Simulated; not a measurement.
**GeCl2 (built on the sites of a database entry of GeI2): phonon inputs changed**

Wanted: the effect of changed and faulty phonon settings on GeCl2 (built on the sites of a database entry of GeI2).

Main program and level: unnamed code; DFT PBEsol, scalar-relativistic, plane waves, PAW.

The structure was built from a prototype and need not be the compound's stable phase.

## (1) Set-up

The structure is hexagonal, space group P-6m2 (No. 187). The conventional cell has a = 3.702 Å, b = 3.702 Å, c = 7.364 Å, α = 90.00°, β = 90.00°, γ = 120.00°. Nearest to Ge lie 6 Cl at 2.69 Å. Cl has 3 Ge at 2.69 Å nearest. Farther neighbours and most contacts between anions are not listed.

## (2) Modes at Γ

The cell comes from relaxations at this level that are not shown. The zone centre comes first: it holds the modes that light can see, as far as symmetry allows. The response to a homogeneous field gives the Born charges and the dielectric tensor, and its change with displacement the Raman tensors.

input.yaml

```yaml
crystal:
  lattice:
    - [3.7024191924, 3.0466e-06, 0.0]
    - [-1.8512122346, 3.2063875528, 0.0]
    - [0.0, 0.0, 7.3641441205]
  atoms:
    - { symbol: Ge, position: [0.0, 0.0, 0.0] }
    - { symbol: Cl, position: [0.3333333333, 0.6666666667, 0.2215511857] }
    - { symbol: Cl, position: [0.3333333333, 0.6666666667, 0.7784488143] }
kpoints:
  mp_grid: { grid: [6, 6, 4] }
hamiltonian:
  xc: pbesol
scf:
  occupations: { method: fixed }
output:
  eigenvalues: true
phonons:
  method: dfpt
  dielectric: true
  rigid_motions: translations
  raman: true
```

Started as:

```
dft run input.yaml --threads 4 --pin off --max-ram 7168MiB --backend cpu --events-out ev --progress --plain --runs-dir out
```

Numbers of over 12 decimals in the logs are rounded to 6 here.

The program printed:

```text
Engine: dft, aarch64-unknown-linux-gnu
Pseudopotentials: kind: paw
Pseudopotential: Ge, paw, valence charge 14, recommended cutoff 420 eV (normal), Ge.paw
Pseudopotential: Cl, paw, valence charge 7, recommended cutoff 420 eV (normal), Cl.paw
Functional definition: PBEsol
  exchange = pbesol_x
  correlation = pbesol_c
Crystal: 3 atoms, lattice volume = 87.423 Å³
Basis set: ecut = 420 eV, 1741 PW (Γ), exchange–correlation on 50×50×100 points (8 copies of the dense FFT grid, shifted against one another)
Bands: 18, of which v1, the nominal top of the filled ones, is band 14 counted from 1 (13 counted from 0)
Symmetry: 12 space group operations
k-points: 47 of 144 (irreducible under 2 space group operations, time reversal used)
Non-local potential: Ge, projectors of the file, l = 0: 2, l = 1: 2, l = 2: 3, l = 3: 1
Non-local potential: Cl, projectors of the file, l = 0: 2, l = 1: 2, l = 2: 2
PAW form: soft (Blöchl's): semilocal exchange-correlation on the pseudo side does not see the compensation charge
PAW frozen core: Ge, regenerated for the run's functional, and the local potential with it (the file was generated under x = pbe(κ = 0.804, μ = 0.219515), c = pbe(β = 0.066725))
PAW frozen core: Cl, regenerated for the run's functional, and the local potential with it (the file was generated under x = pbe(κ = 0.804, μ = 0.219515), c = pbe(β = 0.066725))
PAW one-centre angular grid: Ge, 590 points (default); XC on 64 Gauss nodes
PAW one-centre angular grid: Cl, 110 points (default); XC on 64 Gauss nodes
Initial density: superposition of atomic densities (neutral atoms: chi_scale 0, normalization atom), corrected by the library's trained network
Initial wavefunctions: pseudopotential atomic-orbital guess
Functional: x = pbesol(κ = 0.804, μ = 0.123457), c = pbesol(β = 0.046)
SCF iter   1: F=—  HF=-6377.035681 eV  |F-HF|=—  |Δ(HF+E_count)|=         —  Δρ=4.29e-3  dr2=2.35e-2  ethr=1.77e-3  ⟨swp⟩=4.3  Hψ=3579  notcnv=0  defer=58
preconditioner: auto → Resta (q_TF=auto, 2.257 Å⁻¹)  ε∞=3.7  [insulator: Δε(μ)=2.575 eV  Ē_g=10.345 eV  n_scr=22 (ndim 8)  ℏωp=16.8 eV  f_vac=0.219  ε∞_Penn≈3.7]
SCF iter   2: F=—  HF=-6377.028815 eV  |F-HF|=—  |Δ(HF+E_count)|=   6.87e-3  Δρ=1.57e-3  dr2=2.69e-3  ethr=8.38e-5  ⟨swp⟩=2.7  Hψ=1631  notcnv=0  defer=90
SCF iter   3: F=—  HF=-6377.028208 eV  |F-HF|=—  |Δ(HF+E_count)|=   6.06e-4  Δρ=5.69e-4  dr2=4.64e-4  ethr=9.60e-6  ⟨swp⟩=3.0  Hψ=1585  notcnv=0  defer=91
SCF iter   4: F=—  HF=-6377.028249 eV  |F-HF|=—  |Δ(HF+E_count)|=   4.09e-5  Δρ=2.19e-4  dr2=6.78e-5  ethr=1.66e-6  ⟨swp⟩=2.0  Hψ=1589  notcnv=0  defer=90
SCF iter   5: F=—  HF=-6377.028250 eV  |F-HF|=—  |Δ(HF+E_count)|=   5.02e-7  Δρ=8.56e-5  dr2=1.08e-5  ethr=2.42e-7  ⟨swp⟩=2.0  Hψ=1509  notcnv=0  defer=47
SCF iter   6: F=—  HF=-6377.028262 eV  |F-HF|=—  |Δ(HF+E_count)|=   1.26e-5  Δρ=1.97e-5  dr2=4.50e-7  ethr=3.85e-8  ⟨swp⟩=2.0  Hψ=1146  notcnv=0  defer=47
SCF iter   7: F=—  HF=-6377.028267 eV  |F-HF|=—  |Δ(HF+E_count)|=   4.85e-6  Δρ=4.10e-6  dr2=1.90e-8  ethr=1.61e-9  ⟨swp⟩=2.0  Hψ=1149  notcnv=0  defer=13
SCF iter   8: F=—  HF=-6377.028267 eV  |F-HF|=—  |Δ(HF+E_count)|=   9.34e-8  Δρ=7.14e-7  dr2=4.44e-10  ethr=6.78e-11  ⟨swp⟩=2.2  Hψ=1359  notcnv=0  defer=29
SCF iter   9: F=-6377.028267 eV  HF=-6377.028267 eV  |F-HF|=3.09e-11  |Δ(HF+E_count)|=   2.29e-9  Δρ=1.29e-7  dr2=1.53e-11  ethr=1.00e-12  ⟨swp⟩=10.1  Hψ=5405  notcnv=0
SCF 1 converged in 9 iterations: F = -6377.028267 eV  dr2 = 1.53e-11
  greatest PAW one-centre occupation: 0.999 electrons in one spin orbital (limit 2), on the Ge atom at site 0 (counted from 0), in its partial waves of l = 2
DFPT response loops at Γ: preconditioner auto → none (the input reference at scf.mixing.eps_inf says where Resta's filter doesn't serve); β = 0.50; Broyden in place of MSR1
── the response to a field inside a basis, on 12×12×6 k-points: an SCF that follows is theirs, and a resumed run solves both again ──
Bands: 15, of which v1, the nominal top of the filled ones, is band 14 counted from 1 (13 counted from 0)
k-points: 126 of 864 (irreducible under 4 space group operations, time reversal used)
Initial density: handed on by an earlier stage of this run
Initial wavefunctions: pseudopotential atomic-orbital guess (no wavefunctions were taken with the density)
Eigensolver: Dense (126 Hₖ)
SCF iter   1: F=—  HF=-6377.024583 eV  |F-HF|=—  |Δ(HF+E_count)|=         —  Δρ=1.13e-4  dr2=2.40e-6  ethr=1.00e-1
preconditioner: auto → Resta (q_TF=auto, 2.257 Å⁻¹)  ε∞=5.0  [insulator: Δε(μ)=2.637 eV  Ē_g=8.398 eV  n_scr=22 (ndim 8)  ℏωp=16.8 eV  f_vac=0.216  ε∞_Penn≈5.0]
SCF iter   2: F=—  HF=-6377.024583 eV  |F-HF|=—  |Δ(HF+E_count)|=   5.84e-7  Δρ=7.99e-5  dr2=2.03e-6  ethr=8.57e-9
SCF iter   3: F=—  HF=-6377.024583 eV  |F-HF|=—  |Δ(HF+E_count)|=   4.77e-7  Δρ=2.35e-5  dr2=1.63e-7  ethr=7.23e-9
SCF iter   4: F=—  HF=-6377.024583 eV  |F-HF|=—  |Δ(HF+E_count)|=   7.02e-8  Δρ=2.45e-6  dr2=4.50e-9  ethr=5.82e-10
SCF iter   5: F=—  HF=-6377.024583 eV  |F-HF|=—  |Δ(HF+E_count)|=   3.65e-9  Δρ=6.25e-7  dr2=8.45e-10  ethr=1.61e-11
SCF iter   6: F=—  HF=-6377.024583 eV  |F-HF|=—  |Δ(HF+E_count)|=  1.22e-10  Δρ=2.07e-7  dr2=1.06e-10  ethr=3.02e-12
SCF iter   7: F=-6377.024583 eV  HF=-6377.024583 eV  |F-HF|=1.09e-11  |Δ(HF+E_count)|=  5.37e-11  Δρ=5.08e-8  dr2=5.27e-12  ethr=1.00e-12
SCF 1 converged in 7 iterations: F = -6377.024583 eV  dr2 = 5.27e-12
  greatest PAW one-centre occupation: 0.998 electrons in one spin orbital (limit 2), on the Ge atom at site 0 (counted from 0), in its partial waves of l = 2
DFPT response loops at Γ: mixed as the last ones told, above
DFPT response loops at Γ: mixed as the last ones told, above
SCF converged after 9 iterations
Free energy (F): -6377.028267 eV
Harris-Foulkes:  -6377.028267 eV  (|F-HF|=3.09e-11)
Internal energy: -6377.028267 eV  (E = F + TS)
E sigma→0 (E₀):  -6377.028267 eV
Fermi energy:    1.835490 eV
--- Per-component energies (eV) ---
  E_band       = -283.314689
  E_kinetic    = 428.500606
  E_local      = -4088.822593  (includes V_loc(G=0)·N_el)
  E_nonlocal   = 470.968480
  E_hartree    = 1751.709895
  E_xc         = -285.365085
  E_vxc        = -305.033098  (∫ρ·V_xc dr)
  E_paw        = -3254.182440  (= ΣΔE_a)
  E_vpaw       = -292.348414  (= ΣTr[D̂ρ^β])
  E_aug_tail   = 0.000505  (compensation charges beyond the density's cutoff)
  E_ewald      = -1400.912437
  E_core_change = 1.074800  (= ΣΔE_core)
  E_smearing   = -0.000000  (= −TS)
  E_closure    = 0.000000  (closes the sum)
  Σ components = -6377.028267   (vs F -6377.028267, Δ=0.00e0)
--- Band table (eV; the first three rows and the last of 47) ---
  k-point 0: bands = [... 10 lower, 0.1356, 0.6820, 0.6820, 1.0346, 5.3262, 6.1293, 6.1293, 9.1670]
  k-point 1: bands = [... 10 lower, 0.1426, 0.6729, 0.6729, 1.2173, 5.2140, 6.1340, 6.1340, 9.5165]
  k-point 2: bands = [... 10 lower, 0.1498, 0.6636, 0.6636, 1.3605, 5.1091, 6.1387, 6.1387, 9.9383]
  k-point 46: bands = [... 10 lower, -1.3246, -0.1672, 0.5455, 1.5312, 4.7527, 6.4360, 6.6785, 10.3618]
--- Phonons (Γ-DFPT): 4 representative perturbations + reference, on 47 of 144 k-points (Σ response iterations 14) ---
  k mesh reduced under 2 symmetry operations, with k and −k counted as one. Each operation leaves every solved perturbation unchanged. A smaller set is not considered because the run solves the response to a homogeneous field
  ASR residual: 2.775e-4 → 0.000e0 eV/Å²; symmetrization residual: 1.123e-4 eV/Å²
  ASR residual per site (eV/Å²): 1.08e-4 2.78e-4 2.78e-4
  Γ frequencies (cm⁻¹): 0.00 0.00 0.00 82.33 82.33 103.29 103.29 231.67 266.12
  ε∞ (high-frequency dielectric tensor):
        4.611230     0.000000     0.000000
        0.000000     4.611230    -0.000000
        0.000000    -0.000000     2.741119
  ε⁰ (static dielectric tensor: ions relaxed, cell fixed):
       33.786629     0.000000    -0.000000
        0.000000    33.786629     0.000000
       -0.000000     0.000000     3.135294
  ε⁰ − ε∞ (ionic part):
       29.175399     0.000000    -0.000000
        0.000000    29.175399     0.000000
       -0.000000     0.000000     0.394175
  softest optical mode at Γ: 82.33 cm⁻¹; the repairs (sum rule, projections) moved no ω² at Γ by more than (3.14 cm⁻¹)²
  Born effective charges Z* (e; rows j = field, columns β = displacement):
    site 0:
         3.55021    0.00000   -0.00000
         0.00000    3.55021   -0.00000
         0.00000   -0.00000    1.33395
    site 1:
        -1.77511   -0.00000   -0.00000
        -0.00000   -1.77511   -0.00000
        -0.00000   -0.00000   -0.66698
    site 2:
        -1.77511   -0.00000    0.00000
        -0.00000   -1.77511    0.00000
         0.00000    0.00000   -0.66698
  Z* charge neutrality: 1.160e-3 e pre-enforcement
  solved inside a basis spanned on kpoints, on 12×12×6 k-points: ε∞ is read to err by 1.2e-2, Z* by 1.5e-2 e (field_mesh: kpoints solves on kpoints); Z* is corrected for what the basis lacks
  Raman tensors (in the event stream and the table raman_tensors.tsv): an entry may err by 1.5e-2 Å², one of the second-order susceptibility by 5.8e-2 pm/V (basis, points and sum rule); their sum over the sites missed zero by 8.299e-5 Å² ahead of its enforcement
  optical modes at Γ without the LO–TO term, one row a degenerate level:
      ω (cm⁻¹)  modes    IR ((D/Å)²/amu)  static Raman (Å⁴/amu)  depolarisation
         82.33      2            16.2099                98.3226           0.750
        103.29      2             0.0000                 0.5138           0.750
        231.67      1             0.0000                46.2635           0.095
        266.12      1             1.1443                 0.0000               —
  optical modes at Γ + LO–TO along q̂ = [1.0000, 0.0000, 0.0000]:
      ω (cm⁻¹)  modes    IR ((D/Å)²/amu)  static Raman (Å⁴/amu)  depolarisation
         82.33      1             8.1050                49.1613           0.750
        103.29      2             0.0000                 0.5138           0.750
        222.84      1             8.1050                 1.2941           0.750
        231.67      1             0.0000                46.2635           0.095
        266.12      1             1.1443                 0.0000               —
  optical modes at Γ + LO–TO along q̂ = [0.0000, 1.0000, 0.0000]:
      ω (cm⁻¹)  modes    IR ((D/Å)²/amu)  static Raman (Å⁴/amu)  depolarisation
         82.33      1             8.1050                49.1613           0.750
        103.29      2             0.0000                 0.5138           0.750
        222.84      1             8.1050                 1.2941           0.750
        231.67      1             0.0000                46.2635           0.095
        266.12      1             1.1443                 0.0000               —
  optical modes at Γ + LO–TO along q̂ = [0.0000, 0.0000, 1.0000]:
      ω (cm⁻¹)  modes    IR ((D/Å)²/amu)  static Raman (Å⁴/amu)  depolarisation
         82.33      2            16.2099                98.3226           0.750
        103.29      2             0.0000                 0.5138           0.750
        231.67      1             0.0000                46.2635           0.095
        284.62      1             1.1443                 0.0000               —
```

Elapsed: 4.3 min, on 4 threads of Arm Neoverse V1, shared host; peak memory 1.6 GiB.

Numbers from this step:

| Quantity | Value |
| --- | --- |
| gap on the k-mesh | 2.638 eV |
| volume per atom | 29.14 Å³ |
| sum-rule residual before enforcement | 2.78e-4 eV/Å² |
| miss of the charge sum rule | 0.001160 e |
| estimated error of the dielectric tensor | 0.01211 |
| estimated error of the Born charges | 0.01500 e |
| point group | -6m2 |
| highest optical mode at the zone centre (no LO-TO term) | 266.1 cm⁻¹ |
| lowest optical zone-centre mode | 82.33 cm⁻¹ |
| mean high-frequency dielectric constant | 3.988 |
| largest Born charge (third of the trace) | 2.811 e |
| mean static dielectric constant | 23.57 |
| top of the zone-centre spectrum with the field | 284.6 cm⁻¹ |

Without the LO-TO term. Patterns of degenerate modes are one choice out of their space. The modes at Γ (shares of kinetic energy by element, %):

| mode | frequency (cm⁻¹) | symmetry | Ge % | Cl % |
| --- | --- | --- | --- | --- |
| 1 | 0.0 | acoustic | 51 | 49 |
| 2 | 0.0 | acoustic | 51 | 49 |
| 3 | 0.0 | acoustic | 51 | 49 |
| 4 | 82.3 | E' | 49 | 51 |
| 5 | 82.3 | E' | 49 | 51 |
| 6 | 103.3 | E'' | 0 | 100 |
| 7 | 103.3 | E'' | 0 | 100 |
| 8 | 231.7 | A1' | 0 | 100 |
| 9 | 266.1 | A2'' | 49 | 51 |

Displacements in mode 4 (82.3 cm⁻¹), the largest set to 1:
```
Ge1  0.00  0.98  0.00
Cl2  0.00 -1.00  0.00
Cl3  0.00 -1.00  0.00
```

Displacements in mode 6 (103.3 cm⁻¹), the largest set to 1:
```
Ge1  0.00  0.00  0.00
Cl2  0.25 -1.00  0.00
Cl3 -0.25  1.00  0.00
```

Before it was imposed, the acoustic sum rule was missed by 2.8e-4 eV/Å² and the charge sum rule by 0.0012 e. Small misses are needed for a sound result but don't prove that mesh and cutoff are converged. The lowest optical mode is real, 82.3 cm⁻¹.

## (3) The dispersion

The mesh has a single point along some directions, so zone-edge points there are not solved. Linear response on a 3×3×1 q mesh gives force constants as far as a supercell of that size would, and the tensors from the zone-centre run are typed in so that the long-range dipole term is interpolated apart.

input.yaml, the sections that differ from step 2:

```yaml
phonons:
  method: dfpt
  qmesh: [3, 3, 1]
  temperatures: { t_max: 1000, t_step: 50 }
  qpath:
    path:
      - [[0.0, 0.0, 0.0], [0.5, 0.0, 0.0], [0.33333333, 0.33333333, 0.0], [0.0, 0.0, 0.0], [0.0, 0.0, 0.5], [0.5, 0.0, 0.5], [0.33333333, 0.33333333, 0.5], [0.0, 0.0, 0.5]]
      - [[0.5, 0.0, 0.5], [0.5, 0.0, 0.0]]
      - [[0.33333333, 0.33333333, 0.5], [0.33333333, 0.33333333, 0.0]]
    npoints: 10
  non_analytic_term:
    high_frequency_dielectric_tensor: [[4.6112, 0.0, 0.0], [0.0, 4.6112, 0.0], [0.0, 0.0, 2.7411]]
    born_effective_charges:
      - { species: Ge, tensor: [[3.5502, 0.0, 0.0], [0.0, 3.5502, 0.0], [0.0, 0.0, 1.334]] }
      - { species: Cl, tensor: [[-1.7751, 0.0, 0.0], [0.0, -1.7751, 0.0], [0.0, 0.0, -0.667]] }
      - { species: Cl, tensor: [[-1.7751, 0.0, 0.0], [0.0, -1.7751, 0.0], [0.0, 0.0, -0.667]] }
    source: "zone-centre run at this cell"
# crystal, kpoints, hamiltonian, scf, output: as in step 2
```

The program printed:

```text
Warning: phonons: the dynamical matrix that this run interpolates holds no multipole term above the dipole-dipole one, and a site of this crystal is no centre of inversion, so its interpolated transverse optical and acoustic branches and sound speeds can stay off near Gamma, and the density of states and the thermodynamics with them. What a run solves at a wave vector of phonons.qpoints, Gamma apart, where the deck admits one, is free of this, and under fd what a larger phonons.supercell samples
[...]
Crystal: 3 atoms, lattice volume = 87.423 Å³
Basis set: ecut = 420 eV, 1741 PW (Γ), exchange–correlation on 50×50×100 points (8 copies of the dense FFT grid, shifted against one another)
Bands: 18, of which v1, the nominal top of the filled ones, is band 14 counted from 1 (13 counted from 0)
Symmetry: 12 space group operations
k-points: 21 of 144 (time reversal used)
[...]
SCF iter   1: F=—  HF=-6377.035844 eV  |F-HF|=—  |Δ(HF+E_count)|=         —  Δρ=4.29e-3  dr2=2.35e-2  ethr=1.77e-3  ⟨swp⟩=4.4  Hψ=1597  notcnv=0  defer=26
[...]
SCF iter  10: F=-6377.028267 eV  HF=-6377.028267 eV  |F-HF|=9.09e-13  |Δ(HF+E_count)|=  3.55e-11  Δρ=2.53e-8  dr2=8.94e-13  ethr=1.00e-12  ⟨swp⟩=8.5  Hψ=2001  notcnv=0
SCF 1 converged in 10 iterations: F = -6377.028267 eV  dr2 = 8.94e-13
[...]
NSCF: frozen V_eff on 21 k-points
[...]
DFPT response loops at q = (0, 0, 0) (fractional): preconditioner auto → none (the input reference at scf.mixing.eps_inf says where Resta's filter doesn't serve); β = 0.50; Broyden in place of MSR1
[...]
WARN: phonons: 4 modes above zero would be rigid motions if what is in doubt were free, and are counted in the zero-point energy, free energy, entropy and heat capacity. With what each adds to F at 1000 K, by the weight of its row in the mesh: 0.72 cm⁻¹ (-0.000 eV; rigid weight 1.000, of which rotation 0.000), 1.35 cm⁻¹ (-0.000 eV; rigid weight 1.000, of which rotation 0.000), 1.82 cm⁻¹ (-0.000 eV; rigid weight 1.000 [...]
SCF converged after 10 iterations
Free energy (F): -6377.028267 eV
[...]
Internal energy: -6377.028267 eV  (E = F + TS)
E sigma→0 (E₀):  -6377.028267 eV
Fermi energy:    1.835491 eV
[...]
--- Band table (eV; the first three rows and the last of 21) ---
  k-point 0: bands = [... 10 lower, 0.1356, 0.6820, 0.6820, 1.0346, 5.3262, 6.1293, 6.1293, 9.1670]
  k-point 1: bands = [... 10 lower, 0.1426, 0.6729, 0.6729, 1.2173, 5.2140, 6.1340, 6.1340, 9.5165]
  k-point 2: bands = [... 10 lower, 0.1498, 0.6636, 0.6636, 1.3605, 5.1091, 6.1387, 6.1387, 9.9383]
  k-point 20: bands = [... 10 lower, -1.5765, -0.7207, 0.4727, 1.6502, 4.6091, 6.9811, 6.9964, 11.2987]
--- Phonons (Γ-DFPT): 4 representative perturbations + reference (Σ response iterations 14) ---
  ASR residual: 2.062e-4 → 0.000e0 eV/Å²; symmetrization residual: 3.394e-6 eV/Å²
  ASR residual per site (eV/Å²): 4.39e-5 2.06e-4 2.06e-4
  Γ frequencies (cm⁻¹): 0.00 0.00 0.00 82.32 82.32 103.29 103.29 231.67 266.12
--- Phonons (arbitrary-q DFPT): 3 irreducible q on the 3×3×1 mesh ---
  q = [0.0000, 0.0000, 0.0000] (star 1, of the zone-centre solve; hermiticity 6.31e-7, symmetrization 1.82e-7): -0.00 -0.00 -0.00 82.32 82.32 103.29 103.29 231.67 266.12
  q = [0.0000, 0.3333, 0.0000] (star 6, 6 solved perturbations in 651 linear systems a pass and spin channel, the states on 144 of 144 k-point pairs; hermiticity 7.57e-7, symmetrization 7.74e-7): -43.62 12.61 65.70 77.10 109.61 119.27 196.94 198.54 230.77
[...]
sum rule: each row above includes the acoustic sum rule's correction from the zone centre's row sums; it moved no ω² by more than (1.26 cm⁻¹)²
  mesh force constants: q→R imaginary residual 0.00e0; ASR residual 2.062e-4 → 0.000e0 eV/Å²; symmetrization residual 1.554e-15 eV/Å²
  interpolated dispersion: 94 rows × 9 modes
  density of states and harmonic sums: on the 21×21×9 q-mesh, interpolated from the force constants of a 3×3×1 supercell (with the dipole–dipole term of supplied tensors)
  largest difference from the sums on the solved wave vectors: F 1.08e-1 eV, S 1.23e-4 and C_V 2.37e-5 eV/K
  zero-point energy: 0.063181 eV/cell   skipped modes (ω ≤ 0): 386, of them read as no rigid motion or as one in doubt: 383 (1.619e0 modes/cell left out, lowest -116.64 cm⁻¹)   rigid motions above zero, counted: 4   left out of the sums: 1.80e-1 of the cell's modes: C_V's classical limit lies that fraction below 3 k_B per atom; for a crystal, a wire or a layer, F and S can be off by more, and a phonons.interpolated_qmesh denser along its periods is the remedy for the sampling
```

The job ended after 53 s (4 threads; peak memory 0.82 GiB).

This step gave:

```
sum-rule residual before enforcement                          : 2.06e-4 eV/Å²
lowest optical zone-centre mode                               : 82.32 cm⁻¹
lowest mode on the q mesh (acoustic modes at Γ apart)         : -116.6 cm⁻¹
highest frequency at a solved wavevector (no LO-TO term at Γ) : 266.1 cm⁻¹
```

Frequencies (cm⁻¹) solved at each irreducible wavevector; negative means imaginary. Frequencies by wavevector, by row:

| q in reciprocal lattice units | star | mode 1 | mode 2 | mode 3 | mode 4 | mode 5 | mode 6 | mode 7 | mode 8 | mode 9 |
| --- | --- | --- | --- | --- | --- | --- | --- | --- | --- | --- |
| 0 0 0 | 1 | 0 | 0 | 0 | 82.3 | 82.3 | 103.3 | 103.3 | 231.7 | 266.1 |
| 0 0.3333 0 | 6 | -43.6 | 12.6 | 65.7 | 77.1 | 109.6 | 119.3 | 196.9 | 198.5 | 230.8 |
| 0.3333 0.3333 0 | 2 | -116.6 | -40.4 | 58.6 | 114.8 | 127.3 | 150.7 | 172.7 | 179.6 | 220.9 |

Symmetry leaves 3 wavevectors to solve. The lowest mode among them, the acoustic zeros apart, lies at q = (0.333, 0.333, 0) and is imaginary, 116.6i cm⁻¹, so the energy falls along it.

(Continued in part 2 of 2.)

[Logs are printed without paths, hosts, clocks, repeated set-up lines and the standing remarks that a program may print on its own settings, such as how far it seeks lower states.]

[Hosts, paths, dates, database ids (printed as entryN), source tags and the programs' standing remarks are cut or masked in the printed files.]
